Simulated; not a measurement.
# Al(111) / 3 layers Ir(111) / Al(111): resistance against film thickness

Aim: what a thin film of another metal adds to the resistance, first Al(111) / 3 layers Ir(111) / Al(111).

Program: an electronic-structure code. Level of theory: plane-wave DFT, PBEsol, PAW files; ballistic transport by layer matching (Landauer), zero bias; PAW set soft_1. Results are calculated unless marked as measured.

## Step 1: Set-up

The cell holds 12 atoms: 9 Al and 3 Ir. Cell: a = 2.862 Å, b = 2.862 Å, c = 27.016 Å, α = 90.0°, β = 90.0°, γ = 120.0°. It derives from Al and Ir. Regions: lead, 9 atoms (9 Al); films, 3 atoms (3 Ir). The structure is stacked along c, and the current runs across the ab planes.

## Step 2: With 3 layers

The film is laid into the lead at the lead's in-plane lattice, and the cell closes on the lead's own image. The mesh across the current, 30×30, is finer than the density's, because channels open and close sharply across the zone. Energies from -1 to 1 eV in steps of 0.036 eV cover the slope of the Fermi function at 300 K, so the program can form a conductance.

The input, input.yaml:

```yaml
crystal:
  lattice:
    - [2.862347037, 0.0, 0.0]
    - [-1.4311735185, 2.4788652485, 0.0]
    - [0.0, 0.0, 27.0162786375]
  atoms:
    - { symbol: Al, position: [0.0, 0.0, 0.043253488] }
    - { symbol: Al, position: [0.3333333333, 0.6666666667, 0.1297604641] }
    - { symbol: Al, position: [0.6666666667, 0.3333333333, 0.2162674401] }
    - { symbol: Al, position: [0.0, 0.0, 0.3027744162] }
    - { symbol: Ir, position: [0.3333333333, 0.6666666667, 0.3829341068] }
    - { symbol: Ir, position: [0.6666666667, 0.3333333333, 0.456746512] }
    - { symbol: Ir, position: [0.0, 0.0, 0.5305589171] }
    - { symbol: Al, position: [0.3333333333, 0.6666666667, 0.6107186078] }
    - { symbol: Al, position: [0.6666666667, 0.3333333333, 0.6972255838] }
    - { symbol: Al, position: [0.0, 0.0, 0.7837325599] }
    - { symbol: Al, position: [0.3333333333, 0.6666666667, 0.8702395359] }
    - { symbol: Al, position: [0.6666666667, 0.3333333333, 0.956746512] }
kpoints:
  mp_grid: { grid: [15, 15, 1] }
hamiltonian:
  xc: pbesol
  pseudopotentials: { kind: paw, paw: { folder: soft_1 }, xc_functional: pbe }
scf:
  occupations: { method: fermi_dirac, width: 0.1 }
output:
  transmission: { leads: [[0, 1]], kmesh: [30, 30], e_range: [-1.0, 1.0], de: 0.036 }
  write_potential: true
  write_density: true
  volumetric_format: npy
  elf: true
```

The run is started by

```
dft run input.yaml --threads 4 --pin off --max-ram 8192MiB --backend cpu --events-out ev --progress --plain --runs-dir out
```

Numbers of over 12 decimals in the logs are rounded to 6 here.

The log of the run:

```text
Engine: dft, x86_64-unknown-linux-gnu
Pseudopotentials: kind: paw
Pseudopotential: Al, paw, valence charge 3, recommended cutoff 420 eV (normal), soft_1/Al.paw
Pseudopotential: Ir, paw, valence charge 17, recommended cutoff 420 eV (normal), soft_1/Ir.paw
Functional definition: PBEsol
  exchange = pbesol_x
  correlation = pbesol_c
Crystal: 12 atoms, lattice volume = 191.691 Å³
Basis set: ecut = 420 eV, 3763 PW (Γ)
Bands: 51, of which v1, the nominal top of the filled ones, is band 39 counted from 1 (38 counted from 0)
Symmetry: 12 space group operations
Space group: P-3m1 (ITA 164), of the structure as read, at distance tolerance 5.8e-5 Å
k-points: 27 of 225
Non-local potential: Al, projectors of the file, l = 0: 2, l = 1: 2, l = 2: 1
Non-local potential: Ir, projectors of the file, l = 0: 3, l = 1: 2, l = 2: 2, l = 3: 1
PAW form: soft (Blöchl's): semilocal exchange-correlation on the pseudo side does not see the compensation charge
PAW frozen core: Al, regenerated for the run's functional, and the local potential with it (the file was generated under x = pbe(κ = 0.804, μ = 0.219515), c = pbe(β = 0.066725))
PAW frozen core: Ir, regenerated for the run's functional, and the local potential with it (the file was generated under x = pbe(κ = 0.804, μ = 0.219515), c = pbe(β = 0.066725))
PAW one-centre angular grid: Al, 110 points (default); XC on 64 Gauss nodes
PAW one-centre angular grid: Ir, 590 points (default); XC on 64 Gauss nodes
Initial density: superposition of atomic densities (chi_scale 0.1, normalization cell, long waves of neutral atoms (reshape's long-wave potential 17.14 eV rms, cloud 2.62 Å wide))
Initial wavefunctions: pseudopotential atomic-orbital guess
Functional: x = pbesol(κ = 0.804, μ = 0.123457), c = pbesol(β = 0.046)
SCF iter   1: F=—  HF=-40126.742807 eV  |F-HF|=—  |Δ(HF+E_count)|=         —  Δρ=8.15e-2  dr2=2.51e2  ethr=3.10e-3  ⟨swp⟩=7.2  Hψ=5643  notcnv=0  defer=3
preconditioner: auto → Kerker (q_TF=auto, 2.349 Å⁻¹)  [metal: Δε(μ)=0.050 eV  Ē_g=6.398 eV  σ=0.100 eV  W_gap=0.12  n_scr=20 (ndim 8)  ℏωp=19.7 eV  f_vac=0.000  D(μ)=7.37/eV (n_scr^D=64)]
SCF iter   2: F=—  HF=-40123.684628 eV  |F-HF|=—  |Δ(HF+E_count)|=    3.06e0  Δρ=3.98e-2  dr2=6.27e1  ethr=3.10e-3  ⟨swp⟩=3.0  Hψ=2576  notcnv=0  defer=14
SCF iter   3: F=—  HF=-40122.577875 eV  |F-HF|=—  |Δ(HF+E_count)|=    1.11e0  Δρ=6.24e-3  dr2=3.20e-1  ethr=3.10e-3  ⟨swp⟩=3.1  Hψ=2258  notcnv=0  defer=15
SCF iter   4: F=—  HF=-40122.542704 eV  |F-HF|=—  |Δ(HF+E_count)|=   3.52e-2  Δρ=2.21e-3  dr2=1.06e-1  ethr=4.11e-4  ⟨swp⟩=2.6  Hψ=2464  notcnv=0  defer=18
SCF iter   5: F=—  HF=-40122.540781 eV  |F-HF|=—  |Δ(HF+E_count)|=   1.92e-3  Δρ=5.52e-4  dr2=7.34e-4  ethr=1.36e-4  ⟨swp⟩=1.0  Hψ=1357  notcnv=0  defer=18
SCF iter   6: F=—  HF=-40122.540672 eV  |F-HF|=—  |Δ(HF+E_count)|=   1.08e-4  Δρ=1.28e-4  dr2=8.21e-5  ethr=9.41e-7  ⟨swp⟩=1.8  Hψ=1861  notcnv=0  defer=18
SCF iter   7: F=—  HF=-40122.540816 eV  |F-HF|=—  |Δ(HF+E_count)|=   1.44e-4  Δρ=1.72e-5  dr2=6.13e-6  ethr=1.05e-7  ⟨swp⟩=1.1  Hψ=1393  notcnv=0  defer=18
SCF iter   8: F=—  HF=-40122.540816 eV  |F-HF|=—  |Δ(HF+E_count)|=  1.46e-10  Δρ=6.15e-6  dr2=6.30e-7  ethr=7.85e-9  ⟨swp⟩=1.1  Hψ=1362  notcnv=0  defer=18
SCF iter   9: F=-40122.540816 eV  HF=-40122.540816 eV  |F-HF|=1.01e-8  |Δ(HF+E_count)|=   1.19e-9  Δρ=1.18e-6  dr2=1.10e-8  ethr=1.28e-10  ⟨swp⟩=9.6  Hψ=3914  notcnv=0
SCF 1 converged in 9 iterations: F = -40122.540816 eV  dr2 = 1.10e-8
  greatest PAW one-centre occupation: 1.000 electrons in one spin orbital (limit 2), on the Ir atom at site 5 (counted from 0), in its partial waves of l = 0
transmission: 362 of 3549 steps passed
transmission: 713 of 3549 steps passed
[...]
transmission: 3549 of 3549 steps passed
SCF converged after 9 iterations
Free energy (F): -40122.540816 eV
Harris-Foulkes:  -40122.540816 eV  (|F-HF|=1.01e-8)
Internal energy: -40122.326650 eV  (E = F + TS)
E sigma→0 (E₀):  -40122.433733 eV
Entropy (-TS):   -0.214166 eV (-17.847 meV/atom)
Fermi energy:    11.723180 eV
--- Per-component energies (eV) ---
  E_band       = -757.426932
  E_kinetic    = 1824.792612
  E_local      = -69945.248596  (includes V_loc(G=0)·N_el)
  E_nonlocal   = 669.643009
  E_hartree    = 34303.515397
  E_xc         = -1023.823956
  E_vxc        = -1033.365771  (∫ρ·V_xc dr)
  E_paw        = -31500.668235  (= ΣΔE_a)
  E_vpaw       = -880.315320  (= ΣTr[D̂ρ^β])
  E_aug_tail   = 0.001068  (compensation charges beyond the density's cutoff)
  E_ewald      = 25548.493755
  E_core_change = 0.968296  (= ΣΔE_core)
  E_smearing   = -0.214166  (= −TS)
  E_closure    = -0.000000  (closes the sum)
  Σ components = -40122.540816   (vs F -40122.540816, Δ=0.00e0)
--- Band table (eV; the first three rows and the last of 27) ---
  k-point 0: bands = [... 35 lower, 10.4508, 10.6106, 10.6106, 11.0146, 11.8553, 12.3751, 12.3751, 13.9008, ... 8 higher]
  k-point 1: bands = [... 35 lower, 10.3030, 10.6988, 10.7962, 10.8645, 12.0137, 12.3926, 12.6841, 14.1836, ... 8 higher]
  k-point 2: bands = [... 35 lower, 10.1463, 10.5850, 10.9815, 11.1780, 12.4314, 12.4438, 13.1843, 14.8868, ... 8 higher]
  k-point 26: bands = [... 35 lower, 9.8840, 10.3093, 10.3610, 10.3610, 10.6707, 10.8038, 10.8038, 11.9971, ... 8 higher]
--- Transmission ---
  basis      : 61 plane waves across, 39 finite elements along
  points     : 91, standing for a mesh of 30 x 30
  filling    : by the input's occupations and mesh, since the crystals that have channels conduct as metals do. If one of these is a semiconductor, that mesh has misplaced its level
  energies   : 56 from -1.000000 to 0.980000 eV about the Fermi level, 0.036000 eV apart; the leads are filled to 0.000000 eV, and channels, transmission and decay are at 0.008000 eV
  crystal 0  : Al1, at the sites [0, 1], period 2.3371 Å, over 21.03 Å; its Hamiltonian steps by up to 4.3 meV
    offset         : up to 0.0000 Å between an atom of the period and one for which it stands
    filled         : 19.0 meV over the level at which it is neutral
    channels       : 1.354444e0 a spin
    conductance    : 1.4787e15 S/m² at 300 K; may be off by some 0.0 % by where its bands' edges are placed, 3.8 % from the k-mesh, 0.4 % from the distance to neutral
    slowest decay  : 0.0635 /Å at (0.3000, 0.3000)
  junction   : crystal 0 to crystal 0, -0.70 to 23.98 Å
    transmission   : 4.847915e-1 a spin
    conductance    : 5.2976e14 S/m² at 300 K (4.9346e14 on every other point, 5.3052e14 on every other energy)
    error estimate : 0.1 % from the energy spacing and 0.0 % from band edges of the leads and from resonances (wavevectors taken as independent; lower de), 5.9 % from the k-mesh, 3.1 % from the steps of its leads' Hamiltonians or their offsets (lay more layers), 1.0 % from the distance to neutral
    resistance     : 1.2114e-3 Ω µm² beyond half of each lead's own
```

Wall time 67 s (4 threads of Intel Xeon Platinum 8488C (Sapphire Rapids), shared host); peak memory 0.76 GiB; 3.8 min of CPU time.

Reading the cycles: dr2 is the Hartree energy of the density residual (eV), the measure of convergence; HF is the Harris–Foulkes estimate of the energy, which meets the free energy F at convergence.

This step gave:

```yaml
free_energy: -40122.5408 eV
energy_at_zero_smearing: -40122.4337 eV
fermi_energy: 11.72 eV
cell_area: 7.095 Å²
step_of_the_lead_s_potential: 4.3 meV
ballistic_conductance_of_the_lead: 1.48e15 S/m²
estimated_errors_of_the_lead_s_conductance: 0, 3.8, 0.4 % (band edges, k-mesh, distance from neutral)
lead_conductance_per_cell: 1.354 G₀
conductance_of_the_junction: 5.30e14 S/m²
junction_conductance_per_cell: 0.4851 G₀
estimated_errors_of_the_junction_s_conductance: 0.1, 0, 5.9, 3.1, 1 % (energy step, band edges, k-mesh, leads' steps, distance from neutral)
area_resistance_that_the_stack_adds_contact_term_taken_off_spin_by_spin: 1.211 fΩ m²
```

Per spin. Transmission, zone mean against energy, zero at the Fermi level:

energy (eV), transmission, zone mean and a bar from the least value:
```
   -1.000      0.416 
   -0.892      0.498 ############
   -0.820      0.537 #################
   -0.748      0.547 ##################
   -0.712      0.539 #################
   -0.640      0.542 ##################
   -0.532      0.486 ##########
   -0.424      0.492 ###########
   -0.352      0.476 ########
   -0.244      0.471 ########
   -0.136      0.479 #########
   -0.064      0.476 ########
    0.008      0.485 ##########
    0.044      0.501 ############
    0.116      0.521 ###############
    0.224      0.550 ###################
    0.332      0.611 ###########################
    0.404      0.623 #############################
    0.440      0.626 ##############################
    0.512      0.593 #########################
    0.620      0.522 ###############
    0.692      0.487 ##########
    0.800      0.523 ###############
    0.872      0.561 ####################
    0.980      0.629 ##############################
```

Per spin. Table of open channels, zone mean, lead by energy, zero at the Fermi level:

| energy (eV) | open channels, zone mean, lead |
| --- | --- |
| -1.000 | 1.25 |
| -0.892 | 1.27 |
| -0.820 | 1.28 |
| -0.712 | 1.28 |
| -0.640 | 1.28 |
| -0.532 | 1.27 |
| -0.424 | 1.24 |
| -0.352 | 1.27 |
| -0.244 | 1.30 |
| -0.136 | 1.29 |
| -0.064 | 1.34 |
| 0.008 | 1.35 |
| 0.044 | 1.37 |
| 0.116 | 1.39 |
| 0.224 | 1.44 |
| 0.332 | 1.46 |
| 0.404 | 1.44 |
| 0.512 | 1.47 |
| 0.620 | 1.51 |
| 0.692 | 1.47 |
| 0.800 | 1.52 |
| 0.872 | 1.52 |
| 0.980 | 1.55 |

Transmission over k1 and k2. At 0.0080 eV from the Fermi level.

Values, 12 rows by 16 columns, each cell a mean:
```
0.73 0.62 0.31 0.75 0.58 0.60 0.53 0.44 0.87 0.37 0.11 0.23 0.51 0.32 0.09 0.22
0.16 0.41 0.44 0.61 0.49 0.55 0.69 0.51 0.35 0.36 0.18 0.16 0.12 0.02 0.09 0.19
0.74 0.77 0.65 0.51 0.78 0.75 0.65 0.80 0.53 0.68 0.77 0.66 0.67 0.18 0.09 0.62
0.55 0.45 0.50 0.78 0.91 0.87 0.39 0.65 0.91 0.86 0.62 0.38 0.67 0.34 0.10 0.24
0.20 0.69 0.71 0.66 0.53 0.37 0.18 0.07 0.26 0.32 0.49 0.76 0.72 0.59 0.13 0.22
0.92 0.53 0.43 0.54 0.87 0.65 0.14 0.05 0.10 0.09 0.59 0.92 0.59 0.45 0.35 0.89
0.60 0.47 0.36 0.61 0.69 0.87 0.33 0.07 0.06 0.03 0.21 0.64 0.82 0.49 0.63 0.42
0.11 0.11 0.17 0.73 0.56 0.66 0.49 0.63 0.42 0.17 0.45 0.63 0.60 0.68 0.57 0.63
0.70 0.22 0.16 0.59 0.68 0.42 0.73 0.78 0.89 0.65 0.59 0.94 0.84 0.60 0.43 0.63
0.51 0.27 0.03 0.14 0.55 0.50 0.72 0.58 0.42 0.62 0.63 0.78 0.47 0.36 0.80 0.66
0.15 0.09 0.11 0.11 0.14 0.09 0.12 0.36 0.45 0.73 0.65 0.36 0.75 0.69 0.30 0.37
0.80 0.24 0.14 0.58 0.71 0.18 0.15 0.73 0.98 0.33 0.39 0.61 0.79 0.40 0.21 0.89
```
Columns: k1 (b1) from -0.5 to 0.467; rows upwards: k2 (b2) from -0.5 to 0.467.

Open channels over k1 and k2. At 0.0080 eV from the Fermi level.

Values, 12 rows by 16 columns, each cell a mean:
```
1.72 1.37 1.95 1.63 1.00 1.32 1.79 1.60 1.60 1.87 2.00 2.00 1.60 1.76 2.00 2.00
1.48 1.99 1.87 1.12 1.00 1.00 1.01 1.41 1.79 1.89 1.65 1.92 1.23 0.75 1.47 2.00
1.40 1.24 1.00 1.00 1.00 1.00 1.00 1.00 1.00 1.00 1.35 1.40 1.36 1.20 1.04 1.79
1.40 1.03 1.00 1.00 1.00 1.00 1.00 1.00 1.00 1.00 1.00 1.00 1.20 1.79 2.00 2.00
1.69 1.67 1.03 1.00 1.00 1.00 1.00 1.00 1.00 1.00 1.00 1.00 1.08 1.75 1.73 2.00
1.72 1.75 1.56 1.00 1.00 1.00 1.00 1.00 1.00 1.00 1.00 1.00 1.00 1.45 1.84 1.63
2.00 1.63 1.95 1.20 1.00 1.00 1.00 1.00 1.00 1.00 1.00 1.00 1.00 1.05 1.65 1.57
1.57 2.00 1.65 1.55 1.00 1.00 1.00 1.00 1.00 1.00 1.00 1.00 1.00 1.00 1.04 1.81
1.59 1.91 1.80 1.69 1.00 1.00 1.00 1.00 1.00 1.00 1.00 1.00 1.00 1.00 1.00 1.00
1.59 1.43 0.81 0.92 1.69 1.59 1.56 1.40 1.00 1.00 1.00 1.00 1.00 1.05 1.43 1.80
1.79 2.00 1.52 0.99 1.79 1.95 1.81 1.71 1.89 1.47 1.13 1.00 1.04 1.73 1.99 1.59
2.00 2.00 1.65 1.71 1.57 1.73 1.84 1.89 1.71 1.76 1.59 1.29 1.20 1.73 1.59 1.61
```
Columns: k1 (b1) from -0.5 to 0.467; rows upwards: k2 (b2) from -0.5 to 0.467.

Electrostatic potential energy in the ca plane at fractional y = 0.000, with atoms of Al and Ir within 0.2 Å of it. With pseudopotentials it is smooth inside the atoms' cores, unlike the true potential.

Ten even steps from '0' (-42 eV) to '9' (14 eV), each cell a mean:
```
97799999999999998679868999999999983000179999
66899989999998999866679998899988996211589989
88999878899877899987899876789866798767899877
99998767899876799999999864578744689999998767
89999777899877899998999865688755789888999777
67899888999988899876789987899887898534799888
86799999999999999778768999999999985000389999
98799999999999998689968999999999982000179999
```
Columns run along c (16.0 Å, from fractional 0.05 to 0.64 of the cell; values clipped at the 3rd and 97th percentile), rows up along a (2.9 Å). Atoms in or near the plane, at fractional coordinates: Al at (0.30, 0.00), Ir at (0.53, 0.00).

ELF in the ca plane at fractional y = 0.000, with atoms of Al and Ir within 0.2 Å of it. It is the smooth field of the valence electrons, not physical close to the nuclei.

Ten even steps from '0' (0.07) to '9' (0.64), each cell a mean:
```
11798987433578889600047543321233436878746886
36888998655789889842376433333333345787547887
98878899878998888887775444434344434444457778
98767778999987777788764456444356533444456557
98777888988987777888765455444345433344456668
67888999766899888975676433333333344566457888
03898997544688889820057543322233345888746887
60798986423578889605037644311123336867746886
```
Columns run along c (16.0 Å, from fractional 0.05 to 0.64 of the cell), rows up along a (2.9 Å). Atoms in or near the plane, at fractional coordinates: Al at (0.30, 0.00), Ir at (0.53, 0.00).

Valence density in the ca plane at fractional y = 0.000, with atoms of Al and Ir within 0.2 Å of it. It is the smooth field of the valence electrons, not physical close to the nuclei.

Ten steps, logarithmic in the rise over the least value, from '0' (0.1 e/Å³) to '9' (9.5 e/Å³), each cell a mean:
```
01121111111111112100012222221222236999742211
11211221111112111211122233322333335787532221
22111222111222211111222345433445433454322211
21111122212221111111122356543456533333222111
21111222211222111111222355543455433333222211
11111222111122211111122334433344334566432221
01211111111111112210122223222223336898642221
00121111111111112100012222211122237999742211
```
Columns run along c (16.0 Å, from fractional 0.05 to 0.64 of the cell), rows up along a (2.9 Å). Atoms in or near the plane, at fractional coordinates: Al at (0.30, 0.00), Ir at (0.53, 0.00).

The lead's potential steps by 4.3 meV from period to period, small in itself. The program estimates the junction's conductance to 5.9 % from the k-mesh, 1 % from the leads' distance from neutral and 3.1 % from their steps.

By hand: 1/G − 1/G_lead = 1/0.5298 − 1/1.479 = 1.21 fΩ m² with G in 10¹⁵ S/m².

## Step 3: With 5 layers, film layers 5

The stack now holds 5 film layers; the k-mesh follows the cell, and the energies span -0.27 to 0.27 eV.

System of this step: Al(111) / 5 layers Ir(111) / Al(111). The cell holds 15 atoms: 10 Al and 5 Ir. Its edges and angles: a = 2.862 Å, b = 2.862 Å, c = 33.342 Å, α = 90.0°, β = 90.0°, γ = 120.0°. It derives from Al and Ir. Regions: lead, 10 atoms (10 Al); films, 5 atoms (5 Ir). The structure is stacked along c, and the current runs across the ab planes.

The input, input.yaml:

```yaml
crystal:
  lattice:
    - [2.862347037, 0.0, 0.0]
    - [-1.4311735185, 2.4788652485, 0.0]
    - [0.0, 0.0, 33.3416482166]
  atoms:
    - { symbol: Al, position: [0.0, 0.0, 0.035047706] }
    - { symbol: Al, position: [0.3333333333, 0.6666666667, 0.105143118] }
    - { symbol: Al, position: [0.6666666667, 0.3333333333, 0.1752385301] }
    - { symbol: Al, position: [0.0, 0.0, 0.2453339421] }
    - { symbol: Ir, position: [0.3333333333, 0.6666666667, 0.3102862361] }
    - { symbol: Ir, position: [0.6666666667, 0.3333333333, 0.370095412] }
    - { symbol: Ir, position: [0.0, 0.0, 0.429904588] }
    - { symbol: Ir, position: [0.3333333333, 0.6666666667, 0.4897137639] }
    - { symbol: Ir, position: [0.6666666667, 0.3333333333, 0.5495229399] }
    - { symbol: Al, position: [0.0, 0.0, 0.6144752339] }
    - { symbol: Al, position: [0.3333333333, 0.6666666667, 0.6845706459] }
    - { symbol: Al, position: [0.6666666667, 0.3333333333, 0.7546660579] }
    - { symbol: Al, position: [0.0, 0.0, 0.8247614699] }
    - { symbol: Al, position: [0.3333333333, 0.6666666667, 0.894856882] }
    - { symbol: Al, position: [0.6666666667, 0.3333333333, 0.964952294] }
kpoints:
  mp_grid: { grid: [15, 15, 1] }
hamiltonian:
  xc: pbesol
  pseudopotentials: { kind: paw, paw: { folder: soft_1 }, xc_functional: pbe }
scf:
  occupations: { method: fermi_dirac, width: 0.1 }
output:
  transmission:
    leads: [[0, 1]]
    kmesh: [30, 30]
    e_range: [-0.27, 0.27]
    de: 0.036
  write_potential: true
  write_density: true
  volumetric_format: npy
```

The log of the run:

```text
[...]
Crystal: 15 atoms, lattice volume = 236.571 Å³
Basis set: ecut = 420 eV, 4635 PW (Γ)
Bands: 73, of which v1, the nominal top of the filled ones, is band 58 counted from 1 (57 counted from 0)
Symmetry: 12 space group operations
[...]
k-points: 27 of 225
[...]
--- Transmission ---
  basis      : 61 plane waves across, 50 finite elements along
  points     : 91, standing for a mesh of 30 x 30
[...]
filled         : 22.5 meV over the level at which it is neutral
    channels       : 1.354444e0 a spin
[...]
slowest decay  : 0.0603 /Å at (0.3000, 0.3000)
  junction   : crystal 0 to crystal 0, -1.64 to 29.37 Å
    transmission   : 4.658619e-1 a spin
[...]
resistance     : 1.2677e-3 Ω µm² beyond half of each lead's own
[key lines of the parts left out:]
SCF converged after 8 iterations
Free energy (F): -64247.195794 eV
Fermi energy:    13.099856 eV
```

It took 34 s on 4 threads; peak memory 0.98 GiB.

This step gave:

* free energy: -64247.1958 eV
* energy at zero smearing: -64247.0364 eV
* Fermi energy: 13.10 eV
* step of the lead's potential: 8.2 meV
* lead conductance per cell: 1.355 G₀
* conductance of the junction: 5.14e14 S/m²
* junction conductance per cell: 0.4711 G₀
* estimated errors of the junction's conductance: 0.2, 0, 7.8, 9.6, 2 % (energy step, band edges, k-mesh, leads' steps, distance from neutral)
* area resistance that the stack adds (contact term taken off, spin by spin): 1.268 fΩ m²

Per spin. Transmission, zone mean against energy, zero at the Fermi level:

| energy (eV) | transmission, zone mean |
| --- | --- |
| -0.270 | 0.453 |
| -0.234 | 0.448 |
| -0.198 | 0.464 |
| -0.162 | 0.448 |
| -0.126 | 0.446 |
| -0.090 | 0.447 |
| -0.054 | 0.453 |
| -0.018 | 0.453 |
| 0.018 | 0.466 |
| 0.054 | 0.504 |
| 0.090 | 0.571 |
| 0.126 | 0.569 |
| 0.162 | 0.581 |
| 0.198 | 0.576 |
| 0.234 | 0.605 |
| 0.270 | 0.629 |

The conductance of the junction is 5.1e14 S/m², 2.9 % under the 5.3e14 S/m² of the last finished run, within the error estimates, leads' steps apart, of 5.9 and 7.8 %.

[end of part 1 of 2]

[Logs are printed without paths, hosts, clocks, repeated set-up lines and the standing remarks that a program may print on its own settings, such as how far it seeks lower states.]

[Hosts, paths, dates, database ids (printed as entryN), source tags and the programs' standing remarks are cut or masked in the printed files.]
